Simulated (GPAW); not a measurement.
# A GW chain in GPAW: BTe (GaSe-type monolayer)

How does a plane-wave GW calculation on BTe (GaSe-type monolayer) run from the first input to the gap?

Main program and level: GPAW 26.7.0; PBE and many-body steps on it, plane waves.

## 1. The structure

The cell holds 4 atoms: 2 B and 2 Te. Cell: a = 3.499 Å, b = 3.499 Å, c = 14.500 Å, α = 90.0°, β = 90.0°, γ = 120.0°. Vacuum lies along c.

The start is a generated structure, not a measured one. Spin-orbit coupling is left out unless a step names it.

## 2. Relaxation

This step: GPAW 26.7.0; DFT, PBE, plane waves, PAW.

A relaxation at this level of theory: leftover forces would pass straight into the levels.

run.py

```python
import json
import numpy as np
from gpaw.mpi import world
from ase import Atoms
from ase.constraints import FixSymmetry
from ase.filters import FrechetCellFilter
from ase.optimize import BFGS
from gpaw import GPAW, PW, FermiDirac

atoms = Atoms(['B', 'B', 'Te', 'Te'],
    cell=[[3.4990680000, 0.0000000000, 0.0000000000],
      [-1.7495340000, 3.0302817776, 0.0000000000],
      [0.0000000000, 0.0000000000, 14.5000000000]],
    scaled_positions=[[0.3333333333, 0.6666666667, 0.5579310345],
      [0.3333333333, 0.6666666667, 0.4420689655],
      [0.6666666667, 0.3333333333, 0.6220780690],
      [0.6666666667, 0.3333333333, 0.3779219310]],
    pbc=(True, True, False))
atoms.set_constraint(FixSymmetry(atoms))
atoms.calc = GPAW(mode=PW(700),
    xc='PBE',
    kpts={'size': (9, 9, 1), 'gamma': True},
    occupations=FermiDirac(0.02),
    convergence={'density': 1e-5},
    txt='relax.txt')
steps = []
opt = BFGS(FrechetCellFilter(atoms, mask=[1, 1, 0, 0, 0, 1]), logfile='bfgs.log')
opt.attach(lambda: steps.append([atoms.get_potential_energy(), atoms.cell[:], atoms.positions.copy(), atoms.get_forces()]))
converged = opt.run(fmax=0.03, steps=50)
res = {'converged': bool(converged), 'steps': steps, 'cell': atoms.cell[:], 'frac': atoms.get_scaled_positions()}

if world.rank == 0:
    with open('result.json', 'w') as f:
        json.dump(res, f, default=lambda x: x.tolist())
```

Command:

```sh
$ mpirun -n 4 gpaw python run.py
```

Numbers of over 12 decimals in the logs are rounded to 6 here.

The log of the run:

```text
Step     Time          Energy          fmax
BFGS:    0       -18.737089        2.029849
BFGS:    1       -18.860959        1.489749
BFGS:    2       -19.020561        0.750945
BFGS:    3       -19.044237        0.504535
BFGS:    4       -19.052482        0.149533
BFGS:    5       -19.053151        0.025553
```

Wall time 50 s (4 MPI ranks of Arm Neoverse V1, shared host); peak memory 1.1 GiB; 3.3 min of CPU time.

Step by step:

| step | energy less that of the first step (eV) | largest force (eV/Å) |
| --- | --- | --- |
| 1 | 0.0000 | 2.0298 |
| 2 | -0.1239 | 1.4897 |
| 3 | -0.2835 | 0.7509 |
| 4 | -0.3071 | 0.5045 |
| 5 | -0.3154 | 0.1495 |
| 6 | -0.3161 | 0.0256 |

The atoms that moved most (Å):

| atom | dx | dy | dz | length |
| --- | --- | --- | --- | --- |
| Te3 | 0.000 | 0.000 | 0.143 | 0.143 |
| Te4 | 0.000 | 0.000 | -0.143 | 0.143 |
| B2 | 0.000 | 0.000 | -0.016 | 0.016 |
| B1 | 0.000 | 0.000 | 0.016 | 0.016 |

The relaxed structure:

```cif
data_structure
_symmetry_space_group_name_H-M 'P 1'
_symmetry_Int_Tables_number 1
_cell_length_a 3.5537
_cell_length_b 3.5537
_cell_length_c 14.5000
_cell_angle_alpha 90.000
_cell_angle_beta 90.000
_cell_angle_gamma 120.000
_cell_volume 158.59
loop_
_atom_site_label
_atom_site_type_symbol
_atom_site_fract_x
_atom_site_fract_y
_atom_site_fract_z
_atom_site_occupancy
B1 B 0.33333 0.66667 0.55902 1
B2 B 0.33333 0.66667 0.44098 1
Te3 Te 0.66667 0.33333 0.63195 1
Te4 Te 0.66667 0.33333 0.36805 1
```

## 3. Ground state

The ground-state density comes first.

run.py

```python
import json
import numpy as np
from gpaw.mpi import world
from ase import Atoms
from gpaw import GPAW, PW, FermiDirac

atoms = Atoms(['B', 'B', 'Te', 'Te'],
    cell=[[3.5537257706, 0.0000000000, 0.0000000000],
      [-1.7768628853, 3.0776167954, 0.0000000000],
      [0.0000000000, 0.0000000000, 14.5000000000]],
    scaled_positions=[[0.3333333333, 0.6666666667, 0.5590172219],
      [0.3333333333, 0.6666666667, 0.4409827781],
      [0.6666666667, 0.3333333333, 0.6319531886],
      [0.6666666667, 0.3333333333, 0.3680468114]],
    pbc=(True, True, False))
calc = GPAW(mode=PW(600),
    xc='PBE',
    kpts={'size': (12, 12, 1), 'gamma': True},
    occupations=FermiDirac(0.001),
    nbands=-8,
    convergence={'density': 1e-6, 'bands': -3},
    maxiter=100,
    txt='gs.txt')
atoms.calc = calc
res = {'energy': atoms.get_potential_energy()}
kpts = calc.get_ibz_k_points()
res['kpts'] = kpts
res['eigenvalues'] = [calc.get_eigenvalues(kpt=k) for k in range(len(kpts))]
res['n_electrons'] = calc.get_number_of_electrons()
calc.write('gs.gpw')

if world.rank == 0:
    with open('result.json', 'w') as f:
        json.dump(res, f, default=lambda x: x.tolist())
```

Command:

```sh
$ mpirun -n 4 gpaw python run.py
```

The log of the run:

```text
__  _  _
 | _ |_)|_||  |
 |__||  | ||/\| - 26.7.0

Input parameters:
  mode=PW(ecut=600.0),
  convergence={'density': 1e-06, 'bands': -3},
  kpts=MonkhorstPack(size=(12, 12, 1), gamma=True),
  maxiter=100,
  nbands=-8,
  occupations=Occupations(name='fermi-dirac', width=0.001, fixmagmom=False),
  xc=XC(name='PBE')
  [... matrices ...]
Diagonalizing LCAO Hamiltonian
Converting LCAO to pw mode

           Te
        B

        B

           Te

Atoms  # Å, Bohr magnetons
|   | symbol |         x |        y |        z |    initial magnetic moments |
| 0 |      B | -0.000000 | 2.051745 | 8.105750 | ( 0.0000,  0.0000,  0.0000) |
| 1 |      B | -0.000000 | 2.051745 | 6.394250 | ( 0.0000,  0.0000,  0.0000) |
| 2 |     Te |  1.776863 | 1.025872 | 9.163321 | ( 0.0000,  0.0000,  0.0000) |
| 3 |     Te |  1.776863 | 1.025872 | 5.336679 | ( 0.0000,  0.0000,  0.0000) |

Unit cell  # Å
| periodic |         x |        y |         z |   lengths |     angles |
|      yes |  3.553726 | 0.000000 |  0.000000 |  3.553726 |  90.000000 |
|      yes | -1.776863 | 3.077617 |  0.000000 |  3.553726 |  90.000000 |
|       no |  0.000000 | 0.000000 | 14.500000 | 14.500000 | 120.000000 |

Number of symmetries: 12
Symmetry operations  # r_c * U_cc + t_c -> r_c
|    | kind |            matrix            |
|  0 |  σ   |  1, 1, 0,  0,-1, 0,  0, 0, 1 |
|  1 |  C2  |  1, 1, 0,  0,-1, 0,  0, 0,-1 |
|  2 |  E   |  1, 0, 0,  0, 1, 0,  0, 0, 1 |
|  3 |  σ   |  1, 0, 0,  0, 1, 0,  0, 0,-1 |
|  4 |  C3  |  0, 1, 0, -1,-1, 0,  0, 0, 1 |
|  5 |  S3  |  0, 1, 0, -1,-1, 0,  0, 0,-1 |
|  6 |  σ   |  0,-1, 0, -1, 0, 0,  0, 0, 1 |
|  7 |  C2  |  0,-1, 0, -1, 0, 0,  0, 0,-1 |
|  8 |  σ   | -1, 0, 0,  1, 1, 0,  0, 0, 1 |
|  9 |  C2  | -1, 0, 0,  1, 1, 0,  0, 0,-1 |
| 10 |  C3  | -1,-1, 0,  1, 0, 0,  0, 0, 1 |
| 11 |  S3  | -1,-1, 0,  1, 0, 0,  0, 0,-1 |

BZ-sampling:
  Number of BZ points: 144
  Number of IBZ points: 19

  Monkhorst-Pack size: [12, 12, 1]
  Monkhorst-Pack shift: [0.041667, 0.041667, 0.0]

K-points  # in reciprocal-cell coordinates
|     |                                coordinates |     weight |
|   0 | ( -0.00000000,  -0.00000000,   0.00000000) | 0.00694444 |
|   1 | (  0.08333333,  -0.00000000,   0.00000000) | 0.04166667 |
|   2 | (  0.16666667,  -0.08333333,   0.00000000) | 0.04166667 |
|   3 | (  0.16666667,  -0.00000000,   0.00000000) | 0.04166667 |
|   4 | (  0.25000000,  -0.08333333,   0.00000000) | 0.08333333 |
|   5 | (  0.25000000,  -0.00000000,   0.00000000) | 0.04166667 |
|   6 | (  0.33333333,  -0.16666667,   0.00000000) | 0.04166667 |
|   7 | (  0.33333333,  -0.08333333,   0.00000000) | 0.08333333 |
|   8 | (  0.33333333,  -0.00000000,   0.00000000) | 0.04166667 |
|   9 | (  0.33333333,   0.33333333,   0.00000000) | 0.01388889 |
| ... |                                            |            |
|  18 | (  0.50000000,   0.50000000,   0.00000000) | 0.02083333 |

Plane wave coefficients: 5315
Cutoff: 600.0 eV

Spin-components: 1 (collinear spins)
Bands:           17
Projectors:      20
Spin-degeneracy: 2
Datatype:        complex128

  Storage: CPU
  Wave functions: 27_302_544 bytes (6_825_636 per core)
  Projectors: 36_938_736 bytes (9_234_684 per core)
  [... matrices ...]
Parallelization:
  kpt:    4
  domain: 1
  band:   1

Density:
  Valence electrons: 18.0
  Components: 1
  Grid points: [21 21 84]
  Charge: 0.0  # |e|

Potential:
  Grid points: [21 21 84]

species:
  B:
    name:    Boron
    Z:       5.0
    valence: 3
    core:    2
    charge:  0.0  # [|e|]
    compensation charges:
      type: gauss
      rc: 0.20  # [Å]
      lmax: 2
    cutoffs:
      filter: 1.14  # [Å]
      core: 1.38  # [Å]
    projectors
    | kind |    occ | energy [eV] | rcut [Å] |
    |   2s |  2.000 |      -9.443 |    0.635 |
    |   2p |  1.000 |      -3.606 |    0.635 |
    |    s |        |      17.768 |    0.635 |
    |    p |        |      23.605 |    0.635 |
    |    d |        |       0.000 |    0.635 |

    Using partial waves for B as LCAO basis

  Te:
    name:    Tellurium
    Z:       52.0
    valence: 6
    core:    46
    charge:  0.0  # [|e|]
    compensation charges:
      type: gauss
      rc: 0.36  # [Å]
      lmax: 2
    cutoffs:
      filter: 2.09  # [Å]
      core: 3.17  # [Å]
    projectors
    | kind |    occ | energy [eV] | rcut [Å] |
    |   5s |  2.000 |     -15.089 |    1.180 |
    |   5p |  4.000 |      -5.955 |    1.196 |
    |    s |        |      12.123 |    1.180 |
    |    p |        |      21.256 |    1.196 |
    |    d |        |       0.000 |    1.238 |

    Using partial waves for Te as LCAO basis

Reference energy: -370920.346002  # eV

eigensolver:
  PPCG
  Converge bands: -3
  niter=2

density mixing:
  MSR1-Mixer
  Pratt-step length: 0.05
  Maximum mixing coefficient: 0.75
  Old densities: 10
  SVD Regularization: 0.005
  Good broyden scale: 1.0
  Trust region scale: 1.0
  Backstep threshold: 4.0
  History deletion threshold: 6.0
  Fourier metric: weight=20.0, sigma=0.015

occupation numbers:
  Fermi-Dirac:
    width: 0.0010  # eV

poisson solver:
  ecut: 4800.0  # eV

xc functional:
  name: PBE with 2 nearest neighbor stencil

Initialization done in: 1.020 s

convergence criteria:
- Maximum integral of absolute [dens]ity change: 1e-06 electrons / valence electron
- Maximum [total energy] change in last 3 cyles: 0.0005 eV / valence electron
- Maximum integral of absolute [eigenst]ate change: 4e-08 eV^2 / valence electron
maximum number of iterations: 100

SCF iterations
|iter     |     time |      energy | eigst |  dens |
|iter:   1|  |  -20.932211 | +0.69 |       |
|iter:   2|  |  -20.290556 | -0.64 | -0.73 |
|iter:   3|  |  -19.115936 | -0.63 | -0.80 |
|iter:   4|  |  -19.061452 | -1.86 | -1.26 |
|iter:   5|  |  -19.046519 | -2.21 | -1.61 |
|iter:   6|  |  -19.046571 | -3.44 | -2.15 |
|iter:   7|  |  -19.046620c| -4.43 | -2.74 |
|iter:   8|  |  -19.046620c| -5.40 | -3.60 |
|iter:   9|  |  -19.046621c| -6.20 | -4.09 |
|iter:  10|  |  -19.046621c| -6.99 | -4.65 |
|iter:  11|  |  -19.046621c| -7.53c| -5.28 |
|iter:  12|  |  -19.046621c| -7.89c| -5.69 |
|iter:  13|  |  -19.046621c| -8.22c| -6.44c|

Converged in 13 steps
SCF loop duration: 10.507 s (0.808 s/step)
Energy contributions relative to reference atoms: (reference = -370920.346002)
  [... matrices ...]
Energy contributions:
  Kinetic:          27.108883
  Coulomb:         -25.148466
  Zero:              0.241405
  External:          0.000000
  Xc:              -21.248443
  Entropy:          -0.000000
  Spinorbit:         0.000000
  ----------------------------
  Free energy:     -19.046621
  Extrapolated:    -19.046621

dipole moment: (4.681378, -2.702911, -0.000411)  # |e|*Ang

Fermi level: 1.414
Eigenvalues  # (at kpt = [-0.000, -0.000, 0.000])
| band index |      eig [eV] | occ [0-2] |
|          0 |       -13.030 |     2.000 |
|          1 |       -12.320 |     2.000 |
|          2 |        -6.285 |     2.000 |
|          3 |        -2.567 |     2.000 |
|          4 |        -0.292 |     2.000 |
|          5 |        -0.292 |     2.000 |
|          6 |         0.023 |     2.000 |
|          7 |         1.035 |     2.000 |
|          8 |         1.035 |     2.000 |
|          9 |         3.411 |     0.000 |
|         10 |         3.810 |     0.000 |
|         11 |         3.810 |     0.000 |
|         12 |         4.169 |     0.000 |
|         13 |         4.977 |     0.000 |
|         14 |         5.558 |     0.000 |
|         15 |         5.558 |     0.000 |
|         16 |         5.598 |     0.000 |

Gap: 1.519 eV
Transition (v -> c):
  (s=0, k=0, n=8, [-0.00, -0.00, 0.00]) -> (s=0, k=9, n=9, [0.33, 0.33, 0.00])
Direct/indirect transitions are different
Direct gap: 2.376 eV
Transition at: (s=0, k=0, n=8, [-0.00, -0.00, 0.00])
vacuum-level: 5.670  # V
# Writing to gs.gpw (mode='')
  [... matrices ...]
```

Run time: 13 s. Hardware: 4 MPI ranks; peak memory 0.83 GiB.

Numbers from this step:

```yaml
total_energy: -19.05 eV
gap: 1.519 eV
k_of_the_valence_top: 0, 0, 0
k_of_the_conduction_bottom: 0.3333, 0.3333, 0
least_direct_gap: 2.376 eV
```

The gap is indirect, with the least direct gap 0.86 eV higher.

## 4. Empty states on the mesh, 9×9×1 mesh, 267 bands

The sums over transitions need many empty states on a uniform mesh; this step solves for them.

run.py

```python
import json
import numpy as np
from gpaw.mpi import world
from gpaw import GPAW

calc = GPAW('gs.gpw').fixed_density(kpts={'size': (9, 9, 1), 'gamma': True},
    nbands=311,
    convergence={'bands': 267},
    txt='nscf.txt')
calc.write('full.gpw', mode='all')
res = {}
kpts = calc.get_ibz_k_points()
res['kpts'] = kpts
res['eigenvalues'] = [calc.get_eigenvalues(kpt=k) for k in range(len(kpts))]
res['n_electrons'] = calc.get_number_of_electrons()

if world.rank == 0:
    with open('result.json', 'w') as f:
        json.dump(res, f, default=lambda x: x.tolist())
```

Command:

```sh
$ mpirun -n 4 gpaw python run.py
```

The log of the run:

```text
Diagonalizing LCAO Hamiltonian
Converting LCAO to pw mode
convergence criteria:
- Maximum integral of absolute [eigenst]ate change: 4e-08 eV^2 / valence electron
maximum number of iterations: 100

SCF iterations
|iter     |     time |      energy | eigst |  dens |
|iter:   1|  |             | +4.81 |       |
|iter:   2|  |             | +3.65 |       |
|iter:   3|  |             | +2.56 |       |
[...]
|iter:  17|  |             | -7.11 |       |
|iter:  18|  |             | -7.40 |       |
|iter:  19|  |             | -7.57c|       |
SCF steps: 19
  __  _  _
 | _ |_)|_||  |
 |__||  | ||/\| - 26.7.0

Input parameters:
  mode=PW(ecut=600.0),
  convergence={'bands': 267},
  gpts=array([21, 21, 84]),
  kpts=MonkhorstPack(size=(9, 9, 1), gamma=True),
  maxiter=100,
  nbands=311,
  occupations=Occupations(name='fermi-dirac', width=0.001, fixmagmom=False),
  parallel={},
  xc=XC(name='PBE')
# Writing to full.gpw (mode='all')
  [... matrices ...]

timing:  # [seconds]
  Total: 0.100  # ━━━━━━━━━━━━━━━━━━━━━━━━━━━━━━━━━━━━━━━━━━━━━━━━━━━━━━━━━━━
```

The job ended after 4.2 min (4 MPI ranks; peak memory 1.5 GiB; 17 min of CPU time).

Numbers from this step:

```
gap                                                           : 1.519 eV
k of the valence top                                          : 0, 0, 0
k of the conduction bottom                                    : 0.3333, 0.3333, 0
least direct gap                                              : 2.376 eV
k points computed                                             : 12
lowest point of the top converged band, above the valence top : 74.3000 eV
```

On this mesh the gap is 1.519 eV.

(Continued in part 2 of 2.)

[Paths, hosts, dates, memory and timing lines, banners, echoed tables and standing remarks are left out of the program output.]

[Logs are printed without paths, hosts, clocks, repeated set-up lines and the standing remarks that a program may print on its own settings, such as how far it seeks lower states.]

[Runs of the session that timed out or met a known fault of the program may be left out.]

[No measured gap is set beside runs whose start may be inverted or whose files or cutoffs have a known fault.]

[Hosts, paths, dates, database ids (printed as entryN), source tags and the programs' standing remarks are cut or masked in the printed files.]
